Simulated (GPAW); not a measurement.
# Calculated records

```xyz
6
Lattice="4.080 0.000 0.000 0.000 2.885 0.000 0.000 0.000 20.270" Properties=species:S:1:pos:R:3 subject="B/Au(110) in an electric field" method="GPAW, PAW setups; slab in vacuum (and 2 further levels or steps)" program="GPAW 26.7.0" settings_of_one_run="mode pw, cutoff 500 eV, PBE, k mesh (8, 11), fermi-dirac smearing, smearing width 0.1 eV, nbands 200, dipole on, probe 4.8 Å" cost="10 runs, 2.5 h in all on 1 thread of Arm Neoverse V1, shared host (the runs of this entry)" notes="The in-plane lattice was kept as typed, which isn’t the functional’s own and leaves some strain; spin-orbit coupling and temperature are left out." work_function_upper_and_lower_face="5.323 and 5.101 eV" dipole_along_the_normal="-0.0147 e Å" induced_dipole_per_field="0.615 e Å per V/Å" out_of_plane_polarisability_per_area_alpha_eps_0_a="9.45 Å"
Au    0.000    0.000    7.000
Au    2.040    1.442    8.443
Au    0.000    0.000   10.027
Au    2.040    1.442   11.557
Au    0.000    0.000   13.873
B     2.040    1.442   13.670
```

[Logs are printed without paths, hosts, clocks, repeated set-up lines and the standing remarks that a program may print on its own settings, such as how far it seeks lower states.]

[Hosts, paths, dates, database ids (printed as entryN), source tags and the programs' standing remarks are cut or masked in the printed files.]
